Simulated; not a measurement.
# What W2NO2 monolayer distorts into

Which phase does W2NO2 monolayer fall into along its unstable mode, and how much energy does it gain?

Program: an electronic-structure code. Level of theory: DFT LDA, scalar-relativistic, plane waves, PAW; PAW set soft_1. Results are calculated unless marked as measured.

### Step 1. The structure

The cell holds 5 atoms: 1 N, 2 W and 2 O. Its edges and angles: a = 3.137 Å, b = 3.137 Å, c = 32.600 Å, α = 90.0°, β = 90.0°, γ = 120.0°. Vacuum lies along c.

Coordinates:

```cif
data_structure
_symmetry_space_group_name_H-M 'P 1'
_symmetry_Int_Tables_number 1
_cell_length_a 3.1367
_cell_length_b 3.1367
_cell_length_c 32.6000
_cell_angle_alpha 90.000
_cell_angle_beta 90.000
_cell_angle_gamma 120.000
_cell_volume 277.77
loop_
_atom_site_label
_atom_site_type_symbol
_atom_site_fract_x
_atom_site_fract_y
_atom_site_fract_z
_atom_site_occupancy
N1 N 0.00000 0.00000 0.30675 1
W2 W 0.33333 0.66667 0.33822 1
W3 W 0.66667 0.33333 0.27527 1
O4 O 0.66667 0.33333 0.36945 1
O5 O 0.33333 0.66667 0.24405 1
```

### Step 2. The dispersion

The cell comes from relaxations at this level that are not shown. Stability and thermal properties need the whole zone. Linear response on a 4×4×1 q mesh gives force constants as far as a supercell of that size would.

input.yaml

```yaml
crystal:
  lattice:
    - [3.1366917155, 0.0, 0.0]
    - [-1.5683458578, 2.7164547095, 0.0]
    - [0.0, 0.0, 32.6]
  atoms:
    - { symbol: "N", position: [0.0, 0.0, 0.3067484663] }
    - { symbol: W, position: [0.3333333333, 0.6666666667, 0.3382232602] }
    - { symbol: W, position: [0.6666666667, 0.3333333333, 0.2752736724] }
    - { symbol: O, position: [0.6666666667, 0.3333333333, 0.3694467436] }
    - { symbol: O, position: [0.3333333333, 0.6666666667, 0.244050189] }
  periodic: [true, true, false]
kpoints:
  mp_grid: { grid: [20, 20, 1] }
hamiltonian:
  xc: lda
  pseudopotentials: { kind: paw, paw: { folder: soft_1 }, xc_functional: pbe }
scf:
  occupations: { method: methfessel_paxton, width: 0.2 }
output:
  eigenvalues: true
phonons:
  method: dfpt
  qmesh: [4, 4, 1]
  temperatures: { t_max: 1000, t_step: 50 }
  qpath:
    path:
      - [0.0, 0.0, 0.0]
      - [0.5, 0.0, 0.0]
      - [0.33333333, 0.33333333, 0.0]
      - [0.0, 0.0, 0.0]
    npoints: 10
```

Started as:

```console
dft run input.yaml --threads 4 --pin off --max-ram 16384MiB --backend cpu --events-out ev --progress --plain --runs-dir out
```

Numbers of over 12 decimals in the logs are rounded to 6 here.

Log:

```text
Warning: crystal.symmetry: narrowed to the stabiliser of the run's FFT grids — unitary ops 12 → 6. A phonons.method: dfpt run fills in the rows of the dynamical matrix that it does not solve by its symmetry operations, which is exact only for operations that map its FFT grids onto themselves: filled in by any other, the frequencies could depend on the order in which like atoms are typed, or, by more than the grids' own error, on where the crystal sits among the grids' points. Excluded: 6 operations. The run can therefore solve more perturbations, solve them on more k-points, or both, and cost more. [rest of the remark cut]
Engine: dft, aarch64-unknown-linux-gnu
Pseudopotentials: kind: paw
Pseudopotential: N, paw, valence charge 5, recommended cutoff 420 eV (normal), soft_1/N.paw
Pseudopotential: W, paw, valence charge 14, recommended cutoff 420 eV (normal), soft_1/W.paw
Pseudopotential: O, paw, valence charge 6, recommended cutoff 420 eV (normal), soft_1/O.paw
Functional definition: SPW92
  exchange = slater_x
  correlation = pw_c
Crystal: 5 atoms, lattice volume = 277.774 Å³
Basis set: ecut = 420 eV, 5401 PW (Γ), exchange–correlation on 48×48×450 points (8 copies of the dense FFT grid, shifted against one another)
Bands: 28, of which v1, the nominal top of the filled ones, is band 23 counted from 1 (22 counted from 0)
Symmetry: 12 space group operations
k-points: 44 of 400 (irreducible under 6 space group operations, time reversal used)
Non-local potential: N, projectors of the file, l = 0: 2, l = 1: 2, l = 2: 1
Non-local potential: W, projectors of the file, l = 0: 3, l = 1: 2, l = 2: 2, l = 3: 1
Non-local potential: O, projectors of the file, l = 0: 2, l = 1: 2, l = 2: 1
PAW form: soft (Blöchl's): semilocal exchange-correlation on the pseudo side does not see the compensation charge
PAW frozen core: N, regenerated for the run's functional, and the local potential with it (the file was generated under x = pbe(κ = 0.804, μ = 0.219515), c = pbe(β = 0.066725))
PAW frozen core: W, regenerated for the run's functional, and the local potential with it (the file was generated under x = pbe(κ = 0.804, μ = 0.219515), c = pbe(β = 0.066725))
PAW frozen core: O, regenerated for the run's functional, and the local potential with it (the file was generated under x = pbe(κ = 0.804, μ = 0.219515), c = pbe(β = 0.066725))
PAW one-centre angular grid: N, 110 points (default); XC on 64 Gauss nodes
PAW one-centre angular grid: W, 590 points (default); XC on 64 Gauss nodes
PAW one-centre angular grid: O, 110 points (default); XC on 64 Gauss nodes
Initial density: superposition of atomic densities (neutral atoms: chi_scale 0, normalization atom)
Initial wavefunctions: pseudopotential atomic-orbital guess
Functional: x = slater, c = lda
SCF iter   1: F=—  HF=-21750.219210 eV  |F-HF|=—  |Δ(HF+E_count)|=         —  Δρ=7.29e-2  dr2=1.61e1  ethr=3.10e-3  ⟨swp⟩=13.0  Hψ=9548  notcnv=0
preconditioner: auto → LDOS  [metal: Δε(μ)=0.019 eV  Ē_g=11.927 eV  σ=0.200 eV  W_gap=0.08  n_scr=20 (ndim 8)  ℏωp=12.0 eV  f_vac=0.778  D(μ)=2.27/eV (n_scr^D=12)  β→1.0]
SCF iter   2: F=—  HF=-21748.289569 eV  |F-HF|=—  |Δ(HF+E_count)|=    1.93e0  S|Δr|=    0.00e0  Δρ=7.04e-2  dr2=1.06e1  ethr=3.10e-3  ⟨swp⟩=6.0  Hψ=5128  notcnv=0  defer=43
SCF iter   3: F=—  HF=-21745.972468 eV  |F-HF|=—  |Δ(HF+E_count)|=    2.32e0  S|Δr|=    0.00e0  Δρ=1.40e-2  dr2=5.04e-1  ethr=3.10e-3  ⟨swp⟩=4.9  Hψ=4143  notcnv=0  defer=39
SCF iter   4: F=—  HF=-21745.870406 eV  |F-HF|=—  |Δ(HF+E_count)|=   1.02e-1  S|Δr|=    0.00e0  Δρ=2.65e-3  dr2=1.88e-2  ethr=1.12e-3  ⟨swp⟩=3.0  Hψ=2851  notcnv=0  defer=44
SCF iter   5: F=—  HF=-21745.867406 eV  |F-HF|=—  |Δ(HF+E_count)|=   3.00e-3  S|Δr|=    0.00e0  Δρ=4.33e-4  dr2=4.63e-4  ethr=4.18e-5  ⟨swp⟩=3.8  Hψ=3149  notcnv=0  defer=44
SCF iter   6: F=—  HF=-21745.867431 eV  |F-HF|=—  |Δ(HF+E_count)|=   2.51e-5  S|Δr|=    0.00e0  Δρ=1.13e-4  dr2=2.06e-5  ethr=1.03e-6  ⟨swp⟩=3.4  Hψ=2876  notcnv=0  defer=44
SCF iter   7: F=—  HF=-21745.867477 eV  |F-HF|=—  |Δ(HF+E_count)|=   4.60e-5  S|Δr|=    0.00e0  Δρ=2.73e-5  dr2=1.37e-6  ethr=4.58e-8  ⟨swp⟩=3.6  Hψ=2918  notcnv=0  defer=44
SCF iter   8: F=—  HF=-21745.867310 eV  |F-HF|=—  |Δ(HF+E_count)|=   1.67e-4  S|Δr|=    0.00e0  Δρ=5.54e-6  dr2=4.69e-8  ethr=3.03e-9  ⟨swp⟩=4.2  Hψ=3246  notcnv=0  defer=44
SCF iter   9: F=—  HF=-21745.867311 eV  |F-HF|=—  |Δ(HF+E_count)|=   4.59e-7  S|Δr|=    0.00e0  Δρ=1.16e-6  dr2=2.71e-9  ethr=1.04e-10  ⟨swp⟩=3.7  Hψ=3089  notcnv=0  defer=44
SCF iter  10: F=—  HF=-21745.867311 eV  |F-HF|=—  |Δ(HF+E_count)|=   5.65e-8  S|Δr|=    0.00e0  Δρ=2.34e-7  dr2=1.15e-10  ethr=6.02e-12  ⟨swp⟩=3.8  Hψ=2928  notcnv=0  defer=44
SCF iter  11: F=-21745.867311 eV  HF=-21745.867311 eV  |F-HF|=5.46e-11  |Δ(HF+E_count)|=   5.88e-9  S|Δr|=    0.00e0  Δρ=4.30e-8  dr2=2.94e-12  ethr=1.00e-12  ⟨swp⟩=25.8  Hψ=12491  notcnv=0
SCF 1 converged in 11 iterations: F = -21745.867311 eV  dr2 = 2.94e-12
  greatest PAW one-centre occupation: 0.999 electrons in one spin orbital (limit 2), on the W atom at site 2 (counted from 0), in its partial waves of l = 0
phonons: the bands overlap, so this run is a metal and interpolates without the dipole-dipole term. If the crystal is really an insulator or semiconductor, its LO-TO splitting is missing
NSCF: frozen V_eff on 44 k-points
WARN: eigensolver did not converge (k=8): 1 band(s) unlocked after 2 eigensolves, warm-restarted (20 sweeps on the last) at ethr=1.66e-12 eV (storage-precision floor; scheduled 1.00e-12 eV) (lowest unlocked band 27, counted from 0; max residual 7.41e-6 eV among the unlocked bands, 7.41e-6 eV over every band; other slots of this pass that fall short are told together in one closing line; warning suppressed until the next SCF loop or pass starts)
WARN: eigensolver did not converge in 5 slots of this pass, the one above among them; of largest residual over every band (k=17): 1 band(s) unlocked (lowest unlocked band 27, counted from 0; max residual 5.71e-5 eV among the unlocked bands, 5.71e-5 eV over every band); of lowest unlocked band (k=8): band 27
NSCF: frozen V_eff on 111 k-points
DFPT response loops at q = (0, 0, 0) (fractional): preconditioner auto → none (partly filled bands, converged f_vac=0.788); β = 0.50; Broyden in place of MSR1
NSCF: frozen V_eff on 420 k-points
DFPT response loops at q = (0, 0.25, 0) (fractional): mixed as the last ones told, above
NSCF: frozen V_eff on 222 k-points
DFPT response loops at q = (0, -0.5, 0) (fractional): mixed as the last ones told, above
NSCF: frozen V_eff on 800 k-points
DFPT response loops at q = (0.25, 0.25, 0) (fractional): mixed as the last ones told, above
SCF converged after 11 iterations
Stability not checked: this state was not tested for a lower state beside it, because cold or Methfessel-Paxton smearing, or corrected tetrahedra, fill the levels in a way that the test cannot read (fill_not_monotonic; see scf.lower_state_search)
Free energy (F): -21745.867311 eV
Harris-Foulkes:  -21745.867311 eV  (|F-HF|=5.46e-11)
Internal energy: -21745.866150 eV  (E = F + TS)
E sigma→0 (E₀):  -21745.867021 eV
Entropy (-TS):   -0.001161 eV (-0.232 meV/atom)
Fermi energy:    -5.748076 eV
--- Per-component energies (eV) ---
  E_band       = -1270.730522
  E_kinetic    = 1315.575286
  E_local      = -142347.382302  (includes V_loc(G=0)·N_el)
  E_nonlocal   = 106.561920
  E_hartree    = 70408.934229
  E_xc         = -731.750027
  E_vxc        = -719.504260  (∫ρ·V_xc dr)
  E_paw        = -17071.160322  (= ΣΔE_a)
  E_vpaw       = -443.852512  (= ΣTr[D̂ρ^β])
  E_aug_tail   = 0.002750  (compensation charges beyond the density's cutoff)
  E_ewald      = 66572.511931
  E_core_change = 0.840386  (= ΣΔE_core)
  E_smearing   = -0.001161  (= −TS)
  E_closure    = 0.000000  (closes the sum)
  Σ components = -21745.867311   (vs F -21745.867311, Δ=0.00e0)
--- Band table (eV; the first three rows and the last of 44) ---
  k-point 0: bands = [... 19 lower, -9.5371, -8.6266, -8.6266, -6.4369, -4.6114, -4.6114, -4.3270, -2.8094, ... 1 higher]
  k-point 1: bands = [... 19 lower, -9.4638, -8.4167, -8.4009, -6.4770, -4.5852, -4.5475, -4.3040, -2.9088, ... 1 higher]
  k-point 2: bands = [... 19 lower, -9.3263, -8.1554, -7.9886, -6.5169, -4.4957, -4.4020, -4.2320, -3.0887, ... 1 higher]
  k-point 43: bands = [... 19 lower, -10.4390, -6.9355, -6.7237, -6.5410, -3.8584, -3.7114, -3.1575, -1.5258, ... 1 higher]
--- Phonons (Γ-DFPT): 10 representative perturbations + reference (Σ response iterations 56) ---
  ASR residual: 5.062e-5 → 0.000e0 eV/Å²; symmetrization residual: 4.394e-6 eV/Å²
  The last average, over the group as it would stand without the narrowing to the FFT grids, took up to 2.130e-6 eV/Å² of the zone centre's force constants
  ASR residual per site (eV/Å²): 1.92e-5 5.06e-5 4.85e-5 3.99e-5 3.57e-5
  Γ frequencies (cm⁻¹): 0.00 0.00 0.00 118.54 118.54 234.38 391.22 391.22 427.75 427.75 463.60 541.79 552.50 716.35 716.35
--- Phonons (arbitrary-q DFPT): 4 irreducible q on the 4×4×1 mesh ---
  q = [0.0000, 0.0000, 0.0000] (star 1, of the zone-centre solve; hermiticity 2.64e-7, symmetrization 5.15e-11, taken by the last average 6.41e-8): -0.00 0.00 0.00 118.54 118.54 234.38 391.22 391.22 427.75 427.75 463.60 541.79 552.50 716.35 716.35
  q = [0.0000, 0.2500, 0.0000] (star 6, 15 solved perturbations on 210 of 400 k-point pairs; hermiticity 2.97e-7, symmetrization 1.11e-10, taken by the last average 1.27e-7): -139.14 -86.39 60.30 125.38 132.32 196.40 351.30 395.34 420.37 446.03 480.87 504.41 535.99 717.80 727.09
  q = [0.0000, -0.5000, 0.0000] (star 3, 15 solved perturbations on 111 of 400 k-point pairs; hermiticity 1.79e-7, symmetrization 9.61e-11, taken by the last average 9.04e-8): -134.58 -43.98 136.63 144.13 151.20 238.08 408.22 418.47 419.81 441.09 455.91 493.71 515.88 691.70 724.51
  q = [0.2500, 0.2500, 0.0000] (star 6, 10 solved perturbations in 3050 linear systems a pass and spin channel, the states on 400 of 400 k-point pairs; hermiticity 1.97e-7, symmetrization 5.55e-11, taken by the last average 1.62e-7): -144.09 22.49 118.62 131.92 153.92 232.12 369.03 423.48 425.93 427.32 472.95 482.42 525.45 718.99 744.19
  sum rule: each row above includes the acoustic sum rule's correction from the zone centre's row sums; it moved no ω² by more than (0.82 cm⁻¹)²
  mesh force constants: q→R imaginary residual 5.90e-18; ASR residual 5.062e-5 → 0.000e0 eV/Å²; symmetrization residual 1.066e-14 eV/Å²
  interpolated dispersion: 31 rows × 15 modes
  density of states and harmonic sums: on the 24×24×1 q-mesh, interpolated from the force constants of a 4×4×1 supercell (no non-analytic term)
  largest difference from the sums on the solved wave vectors: F 6.89e-2 eV, S 8.94e-5 and C_V 2.08e-5 eV/K
  zero-point energy: 0.320805 eV/cell   skipped modes (ω ≤ 0): 117, of them read as no rigid motion or as one in doubt: 114 (1.920e0 modes/cell left out, lowest -162.65 cm⁻¹)   left out of the sums: 1.28e-1 of the cell's modes: C_V's classical limit lies that fraction below 3 k_B per atom; for a crystal, a wire or a layer, F and S can be off by more, and a phonons.interpolated_qmesh denser along its periods is the remedy for the sampling
```

Run time: 35 min. Hardware: 4 threads of Arm Neoverse V1, shared host; peak memory 5.5 GiB; 2.3 h of CPU time.

Reading the cycles: dr2 is the Hartree energy of the density residual (eV), the measure of convergence; HF is the Harris–Foulkes estimate of the energy, which meets the free energy F at convergence.

This step gave:

* gap on the k-mesh: 0 eV
* sum-rule residual before enforcement: 5.06e-5 eV/Å²
* lowest frequency on the path: -162.6 cm⁻¹
* point group: -3m
* highest frequency on the path or at a solved wavevector: 747.4 cm⁻¹
* area per atom: 1.704 Å²
* highest optical mode at the zone centre (no LO-TO term): 716.4 cm⁻¹
* lowest optical zone-centre mode: 118.5 cm⁻¹
* lowest mode on the q mesh (acoustic modes at Γ apart): -144.1 cm⁻¹

Frequencies (cm⁻¹) solved at each irreducible wavevector; negative means imaginary. Frequencies by wavevector, by row:

```csv
q in reciprocal lattice units,star,mode 1,mode 2,mode 3,mode 4,mode 13,mode 14,mode 15
0 0 0,1,0,0,0,118.5,552.5,716.4,716.4
0 0.25 0,6,-139.1,-86.4,60.3,125.4,536,717.8,727.1
0 -0.5 0,3,-134.6,-44,136.6,144.1,515.9,691.7,724.5
0.25 0.25 0,6,-144.1,22.5,118.6,131.9,525.5,719,744.2
```

Interpolated from a 4×4×1 q mesh. Phonon branches along the path, in cm⁻¹:

| point | branch 1 | branch 2 | branch 3 | branch 4 | branch 12 | branch 13 | branch 14 | branch 15 |
| --- | --- | --- | --- | --- | --- | --- | --- | --- |
| Γ | 0 | 0 | 0 | 118 | 542 | 552 | 716 | 716 |
| halfway | -139 | -86 | 60 | 125 | 504 | 536 | 718 | 727 |
| M | -135 | -44 | 137 | 144 | 494 | 516 | 692 | 724 |
| halfway | -113 | -67 | 133 | 142 | 480 | 520 | 712 | 741 |
| K | -51 | 43 | 43 | 144 | 474 | 528 | 743 | 743 |
| halfway | -163 | 15 | 85 | 98 | 488 | 534 | 722 | 727 |
| Γ | 0 | 0 | 0 | 118 | 542 | 552 | 716 | 716 |

Symmetry leaves 4 wavevectors to solve. The lowest mode among them, the acoustic zeros apart, lies at q = (0.25, 0.25, 0) and is imaginary, 144.1i cm⁻¹, so the energy falls along it. Between them the interpolated path dips to 163i cm⁻¹.

### Step 3. The mode frozen in, largest atomic shift 0 Å

The mode followed lies at q = (0, -0.5, 0) with frequency 44.0i cm⁻¹, one of the unstable modes though not the softest. At small amplitude the distorted cell has space group no. 13 by a symmetry search on the positions. The undistorted cell that holds it gives the zero of energy on the same k mesh.

System of this step: W2NO2 monolayer. The cell holds 10 atoms: 2 N, 4 W and 4 O. Its edges and angles: a = 3.137 Å, b = 5.433 Å, c = 32.600 Å, α = 90.0°, β = 90.0°, γ = 90.0°. It derives from W2NO2. Vacuum lies along c.

input.yaml

```yaml
crystal:
  lattice:
    - [3.1366917155, 0.0, 0.0]
    - [0.0, 5.4329094189, 0.0]
    - [0.0, 0.0, 32.6]
  atoms:
    - { symbol: "N", position: [0.5, 0.5, 0.3067484663] }
    - { symbol: "N", position: [0.0, 0.0, 0.3067484663] }
    - { symbol: W, position: [0.0, 0.3333333333, 0.3382232602] }
    - { symbol: W, position: [0.5, 0.8333333333, 0.3382232602] }
    - { symbol: W, position: [0.5, 0.1666666667, 0.2752736724] }
    - { symbol: W, position: [1.0, 0.6666666667, 0.2752736724] }
    - { symbol: O, position: [0.5, 0.1666666667, 0.3694467436] }
    - { symbol: O, position: [1.0, 0.6666666667, 0.3694467436] }
    - { symbol: O, position: [0.0, 0.3333333333, 0.244050189] }
    - { symbol: O, position: [0.5, 0.8333333333, 0.244050189] }
  periodic: [true, true, false]
kpoints:
  mp_grid: { grid: [12, 8, 1] }
hamiltonian:
  xc: lda
  pseudopotentials: { kind: paw, paw: { folder: soft_1 }, xc_functional: pbe }
scf:
  occupations: { method: methfessel_paxton, width: 0.2 }
output:
  forces: true
  stress: true
  eigenvalues: true
```

Log:

```text
[...]
Crystal: 10 atoms, lattice volume = 555.548 Å³
Basis set: ecut = 420 eV, 10877 PW (Γ)
Bands: 55, of which v1, the nominal top of the filled ones, is band 45 counted from 1 (44 counted from 0)
Symmetry: 8 space group operations
[...]
k-points: 35 of 96
[...]
k-point 0: bands = [... 41 lower, -8.6261, -8.1547, -6.4369, -5.8229, -5.6346, -4.6118, -4.6112, -4.4066, ... 6 higher]
  k-point 1: bands = [... 41 lower, -8.3033, -8.1762, -6.4927, -5.9210, -5.6071, -4.5694, -4.5157, -4.2910, ... 6 higher]
  k-point 2: bands = [... 41 lower, -8.0788, -7.7776, -6.4921, -6.1768, -5.5756, -4.4200, -4.3318, -4.2412, ... 6 higher]
  k-point 34: bands = [... 41 lower, -8.1538, -5.8238, -5.8238, -5.6355, -5.6355, -4.4077, -4.4077, -4.0460, ... 6 higher]
[key lines of the parts left out:]
SCF converged after 9 iterations
Free energy (F): -43491.735292 eV
Fermi energy:    -5.745647 eV
P = ½ c Tr σ = 0.0117 N/m
```

Wall time 25 s (4 threads); peak memory 1.4 GiB; 97 s of CPU time.

Numbers from this step:

| Item | Value |
| --- | --- |
| energy from the undistorted cell | 0 meV/atom |

### Step 4. The mode frozen in, largest atomic shift 0.08 Å

The atoms are moved along the unstable eigenvector, the largest shift by 0.08 Å, with the cell fixed.

input.yaml, the sections that differ from step 3:

```yaml
crystal:
  lattice:
    - [3.1366917155, 0.0, 0.0]
    - [0.0, 5.4329094189, 0.0]
    - [0.0, 0.0, 32.6]
  atoms:
    - { symbol: "N", position: [0.5255045785, 0.5, 0.3067484663] }
    - { symbol: "N", position: [-0.0255045785, 0.0, 0.3067484663] }
    - { symbol: W, position: [0.0221823363, 0.3333333333, 0.3382232602] }
    - { symbol: W, position: [0.4778176637, 0.8333333333, 0.3382232602] }
    - { symbol: W, position: [0.4778176637, 0.1666666667, 0.2752736724] }
    - { symbol: W, position: [1.0221823363, 0.6666666667, 0.2752736724] }
    - { symbol: O, position: [0.5164232323, 0.1666666667, 0.3694467436] }
    - { symbol: O, position: [0.9835767677, 0.6666666667, 0.3694467436] }
    - { symbol: O, position: [-0.0164232323, 0.3333333333, 0.244050189] }
    - { symbol: O, position: [0.5164232323, 0.8333333333, 0.244050189] }
  periodic: [true, true, false]
# kpoints, hamiltonian, scf, output: as in step 3
```

Log:

```text
[...]
Crystal: 10 atoms, lattice volume = 555.548 Å³
Basis set: ecut = 420 eV, 10877 PW (Γ)
Bands: 55, of which v1, the nominal top of the filled ones, is band 45 counted from 1 (44 counted from 0)
Symmetry: 4 space group operations
[...]
k-points: 35 of 96
[...]
k-point 0: bands = [... 41 lower, -8.5907, -8.1790, -6.7296, -5.5908, -5.5882, -4.9183, -4.6544, -4.5455, ... 6 higher]
  k-point 1: bands = [... 41 lower, -8.3363, -8.1669, -6.8037, -5.6712, -5.5928, -4.8253, -4.5556, -4.4945, ... 6 higher]
  k-point 2: bands = [... 41 lower, -8.1163, -7.7924, -6.8847, -5.8529, -5.6087, -4.5982, -4.3595, -4.3472, ... 6 higher]
  k-point 34: bands = [... 41 lower, -8.1733, -5.7933, -5.7933, -5.7059, -5.7059, -4.3946, -4.3946, -4.1104, ... 6 higher]
[key lines of the parts left out:]
SCF converged after 8 iterations
Free energy (F): -43491.745252 eV
Fermi energy:    -5.737708 eV
P = ½ c Tr σ = -0.5049 N/m
```

Elapsed: 24 s, on 4 threads; peak memory 1.4 GiB.

Numbers from this step:

```
energy from the undistorted cell : -1.068 meV/atom
```

The energy, extrapolated to zero smearing, is -1.07 meV/atom against the undistorted cell.

### Step 5. Energy along the mode, all amplitudes (two of the runs are shown above)

An imaginary frequency means negative curvature, so the energy should fall and then rise again as anharmonic terms take over.

Numbers from this step:

```
depth at the lowest point sampled  : 1.068 meV/atom
largest atomic shift at that point : 0.08 Å
```

Energy from the parent against largest atomic shift:

```csv
largest atomic shift (Å),energy from the parent (meV/atom)
0.0000,0
0.0400,-0.414
0.0800,-1.07
0.1400,-0.829
0.2200,13.4
```

Displacement at unit largest shift by atom:

```
atom  x (Å)  y (Å)  z (Å)  size
  N1   1.00   0.00   0.00  1.00
  N2  -1.00   0.00   0.00  1.00
  W3   0.87   0.00   0.00  0.87
  W4  -0.87   0.00   0.00  0.87
  W5  -0.87   0.00   0.00  0.87
  W6   0.87   0.00   0.00  0.87
  O7   0.64   0.00   0.00  0.64
  O8  -0.64   0.00   0.00  0.64
  O9  -0.64   0.00   0.00  0.64
 O10   0.64   0.00   0.00  0.64
```

The lowest of the steps tried is at 0.08 Å, 1.07 meV/atom below the parent; the bottom of the well need not coincide with a step.

[end of part 1 of 2]

[Logs are printed without paths, hosts, clocks, repeated set-up lines and the standing remarks that a program may print on its own settings, such as how far it seeks lower states.]

[Hosts, paths, dates, database ids (printed as entryN), source tags and the programs' standing remarks are cut or masked in the printed files.]
